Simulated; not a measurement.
# Stack of Mo2CS2 MXene under TiGe2N4, upper layer turned by 180° in a perpendicular field, part 2 of 2

Aim: how the stack of Mo2CS2 MXene under TiGe2N4, upper layer turned by 180° screens a field along its normal, and what the field does to its bands. A positive field points along +c.

Plane-wave DFT, PBE-D3(BJ), built-in PAW (the session's first sound run).

So far. Step 8 (Atoms held, field 0.35 V/Å): The dipole is 0.252 e·Å, 0.274 e·Å from its value without field. Step 9 (Response, atoms held): The induced dipole is that of a conductor 17.51 Å thick.

**10. With spin-orbit coupling, k-mesh 12×12×1**

This step: plane-wave DFT, PBE, fully relativistic PAW with spin-orbit coupling.

Heavy atoms split their bands by spin-orbit coupling, so this run uses fully relativistic files and two-component states.

input.yaml reads:

```yaml
crystal:
  lattice:
    - [3.0595096976, 0.0, 0.0]
    - [-1.5297548488, 2.6496131213, 0.0]
    - [0.0, 0.0, 34.0112844175]
  atoms:
    - { symbol: S, position: [0.3333333333, 0.6666666667, 0.264618057] }
    - { symbol: Mo, position: [0.6666666667, 0.3333333333, 0.3133986486] }
    - { symbol: C, position: [0.0, 0.0, 0.3499550049] }
    - { symbol: Mo, position: [0.3333333333, 0.6666666667, 0.3865554157] }
    - { symbol: S, position: [0.6666666667, 0.3333333333, 0.4351466472] }
    - { symbol: "N", position: [0.3333333333, 0.6666666667, 0.5216899181] }
    - { symbol: Ge, position: [0.0, 0.0, 0.5400161371] }
    - { symbol: "N", position: [0.0, 0.0, 0.5949349512] }
    - { symbol: Ti, position: [0.3333333333, 0.6666666667, 0.6286996802] }
    - { symbol: "N", position: [0.0, 0.0, 0.6621695693] }
    - { symbol: Ge, position: [0.0, 0.0, 0.7173667795] }
    - { symbol: "N", position: [0.3333333333, 0.6666666667, 0.735381943] }
kpoints:
  mp_grid: { grid: [12, 12, 1] }
  band_path:
    path: [[0, 0, 0], [0.5, 0, 0], [0.33333333, 0.33333333, 0], [0, 0, 0]]
    npoints: 16
hamiltonian:
  xc: pbe
  pseudopotentials: { kind: paw_fr }
magnetization:
  noncollinear: true
  spin_orbit: true
scf:
  occupations: { method: fermi_dirac, width: 0.02585 }
  convergence: { dr2_threshold: 1.0e-09 }
efield:
  axis: 3
  dipole_correction: true
  ramp_position: 0.97
  ramp_width: 0.06
  amplitude: 0
output:
  write_potential: true
  write_density: true
  volumetric_format: npy
```

Run with:

```console
> dft run input.yaml --threads 4 --pin off --max-ram 12288MiB --backend cpu --events-out ev --progress --plain --runs-dir out
```

Run time: 3.7 min. Hardware: 4 threads of Intel Xeon Platinum 8375C at 2.90GHz (Ice Lake), shared host; peak memory 3.5 GiB.

Numbers from this step:

```
energy at zero smearing        : -24599.2784 eV
work function, upper face      : 5.581 eV
work function, lower face      : 5.040 eV
dipole along the normal        : -0.02423 e·Å
step between the vacuum levels : 0.5408 eV
```

Electronic bands along the path, in eV, zero at the Fermi level:

| point | band 101 | band 102 | band 103 | band 104 | band 105 | band 106 | band 107 | band 108 |
| --- | --- | --- | --- | --- | --- | --- | --- | --- |
| Γ | -1.22 | -1.22 | -0.09 | -0.09 | -0.06 | -0.06 | 0.10 | 0.10 |
| halfway | -1.53 | -1.52 | -0.45 | -0.45 | -0.25 | -0.25 | 0.36 | 0.36 |
| M | -1.43 | -1.43 | -0.32 | -0.32 | 0.08 | 0.08 | 1.20 | 1.20 |
| halfway | -1.30 | -1.30 | 0.16 | 0.18 | 0.47 | 0.47 | 0.75 | 0.75 |
| K | -0.31 | -0.31 | 0.37 | 0.41 | 0.44 | 0.44 | 0.49 | 0.49 |
| halfway | -1.25 | -1.21 | -1.16 | -1.13 | 0.20 | 0.21 | 0.25 | 0.25 |
| Γ | -1.22 | -1.22 | -0.09 | -0.09 | -0.06 | -0.06 | 0.10 | 0.10 |

The work function of the upper face is 5.58 eV.

**11. With spin-orbit coupling, k-mesh 12×12×1, field 0.1 V/Å**

The same in a field along the normal.

input.yaml, as its differences from that of step 10:

```diff
@@ -20,5 +20,3 @@
   mp_grid: { grid: [12, 12, 1] }
-  band_path:
-    path: [[0, 0, 0], [0.5, 0, 0], [0.33333333, 0.33333333, 0], [0, 0, 0]]
-    npoints: 16
+  band_path: { path: [[0, 0, 0], [0.12, 0, 0]], npoints: 24 }
 hamiltonian:
@@ -35,5 +33,5 @@
   dipole_correction: true
-  ramp_position: 0.97
-  ramp_width: 0.06
-  amplitude: 0
+  ramp_position: 0.9533
+  ramp_width: 0.0835
+  amplitude: 0.1
 output:
```

Run time: 3.6 min. Hardware: 4 threads; peak memory 3.5 GiB; 14 min of CPU time.

This step gave:

* energy at zero smearing: -24599.2800 eV
* dipole along the normal: 0.05423 e·Å

The dipole is 0.0542 e·Å.

**12. Spin splitting near the zone centre**

This step: plane-wave DFT, PBE, fully relativistic PAW with spin-orbit coupling; spin splitting near the zone centre.

Levels that meet at the zone centre are followed outwards; a split that grows in proportion to k gives the Rashba parameter as ΔE/2k.

This step gave:

| Quantity | Value |
| --- | --- |
| largest split over 2k that stays linear in k | 0.07169 eV Å |

Groups of levels that meet at the zone centre and whose split, tested at two k, grows in proportion to k or stays under 1 meV; groups that fail this test are left out. Spin splitting, by row:

| level at the first point (eV from the Fermi level) | states | split at k = 0.036 1/A (eV) | split over 2k (eV Å) |
| --- | --- | --- | --- |
| -1.968 | 2 | 1.00e-4 | 0 |
| -1.847 | 2 | 5.00e-4 | 0 |
| -1.488 | 2 | 0 | 0 |
| -1.211 | 2 | 0.0051 | 0.07169 |
| -0.093 | 2 | 3.00e-4 | 0 |
| -0.062 | 2 | 0 | 0 |
| 0.1003 | 2 | 2.00e-4 | 0 |
| 0.1564 | 2 | 0 | 0 |
| 0.5768 | 2 | 1.00e-4 | 0 |
| 1.268 | 2 | 1.00e-4 | 0 |
| 1.972 | 2 | 0.0031 | 0.04358 |
| 2.189 | 2 | 0.0024 | 0.03374 |
| 2.226 | 2 | 0 | 0 |

**13. Varying the input: scf.n_extra_bands = 16**

This step: plane-wave DFT, PBE-D3(BJ), built-in PAW.

A run with a changed input: it repeats the earlier run at 0.1 V/Å with scf.n_extra_bands to 16.

input.yaml, as its differences from that of step 11:

```diff
@@ -19,13 +19,13 @@
 kpoints:
-  mp_grid: { grid: [12, 12, 1] }
-  band_path: { path: [[0, 0, 0], [0.12, 0, 0]], npoints: 24 }
+  mp_grid: { grid: [18, 18, 1] }
+  band_path:
+    path: [[0, 0, 0], [0.5, 0, 0], [0.33333333, 0.33333333, 0], [0, 0, 0]]
+    npoints: 16
 hamiltonian:
   xc: pbe
-  pseudopotentials: { kind: paw_fr }
-magnetization:
-  noncollinear: true
-  spin_orbit: true
+  dispersion: d3bj
 scf:
   occupations: { method: fermi_dirac, width: 0.02585 }
-  convergence: { dr2_threshold: 1.0e-09 }
+  convergence: { dr2_threshold: 1.0e-10 }
+  n_extra_bands: 16
 efield:
```

Wall time 54 s (4 threads); peak memory 1.3 GiB; 3.5 min of CPU time.

This step gave:

| Quantity | Value |
| --- | --- |
| energy at zero smearing | -24600.4891 eV |
| dipole along the normal | 0.05645 e·Å |

The electronic bands at the labelled points (eV, zero at the Fermi level):

| point | band 49 | band 50 | band 51 | band 52 | band 53 | band 54 | band 55 | band 56 |
| --- | --- | --- | --- | --- | --- | --- | --- | --- |
| Γ | -1.47 | -1.47 | -1.20 | -0.03 | -0.03 | 0.18 | 0.18 | 0.58 |
| halfway | -2.23 | -1.88 | -1.50 | -0.41 | -0.20 | 0.36 | 0.64 | 1.30 |
| M | -2.17 | -1.99 | -1.39 | -0.27 | 0.08 | 1.25 | 1.60 | 1.89 |
| halfway | -2.16 | -1.81 | -1.25 | 0.18 | 0.52 | 0.80 | 1.49 | 1.67 |
| K | -2.10 | -1.52 | -0.27 | 0.40 | 0.51 | 0.52 | 1.16 | 1.26 |
| halfway | -2.18 | -1.64 | -1.19 | -1.10 | 0.22 | 0.29 | 1.21 | 1.24 |
| Γ | -1.47 | -1.47 | -1.20 | -0.03 | -0.03 | 0.18 | 0.18 | 0.58 |

| quantity | this run | earlier run | difference |
| --- | --- | --- | --- |
| dipole along the normal (e·Å) | 0.05645 | 0.05645 | 5.3e-6 |

The dipole moves by under 0.5 % or 5e-5 e·Å. The run took 22 SCF cycles against 23.

Of the bands kept, 2 cross the Fermi level on this path.

**14. The same run with other settings: crystal.symmetry = {"detect": false}**

Another changed input: it repeats the earlier run at 0.1 V/Å with crystal.symmetry to detect: false.

input.yaml, as its differences from that of step 13:

```diff
@@ -18,2 +18,3 @@
     - { symbol: "N", position: [0.3333333333, 0.6666666667, 0.735381943] }
+  symmetry: { detect: false }
 kpoints:
@@ -29,3 +30,2 @@
   convergence: { dr2_threshold: 1.0e-10 }
-  n_extra_bands: 16
 efield:
```

It took 2.6 min on 4 threads; peak memory 3 GiB; 10 min of CPU time.

This step gave:

| Property | Result |
| --- | --- |
| dipole along the normal | 0.05644 e·Å |

The electronic bands at the labelled points (eV, zero at the Fermi level):

(Unchanged from step 13.)

| quantity | this run | earlier run | difference |
| --- | --- | --- | --- |
| dipole along the normal (e·Å) | 0.05644 | 0.05645 | -5.9e-6 |

The dipole moves by under 0.5 % or 5e-5 e·Å. The run took 22 SCF cycles against 23.

Of the bands kept, 2 cross the Fermi level on this path.

**15. Summary of results**

* gap without field: none
* work function, upper face: 5.58 eV
* step between the vacuum levels: 0.491 eV
* equivalent conductor thickness, atoms held: 17.5 Å
* largest split over 2k that stays linear in k at 0.1 V/Å: 0.0717 eV Å

**Reading.** The induced dipole equals that of a perfect conductor 17.51 Å thick, while the outer atoms lie 16.01 Å apart. The two faces differ: the vacuum level above lies 0.49 eV higher than the one below. There is no gap over 0.03 eV, with or without the field. The main runs have no spin polarisation; a magnetic state could lie lower and would change these results. The field series itself is without spin-orbit coupling. The outer anions sit over the metal atoms, one of several polytypes of such layers and not the lowest for every compound. The MXene's terminations sit over the metal atoms of its far layer; the site over carbon or nitrogen, which some compounds prefer, was not run.

[Logs are printed without paths, hosts, clocks, repeated set-up lines and the standing remarks that a program may print on its own settings, such as how far it seeks lower states.]

[Hosts, paths, dates, database ids (printed as entryN), source tags and the programs' standing remarks are cut or masked in the printed files.]

[Maps of the electrostatic potential energy from the program leave out the sawtooth potential of an applied field or a dipole correction, so their vacuum need not be flat; planar profiles and work functions include it.]
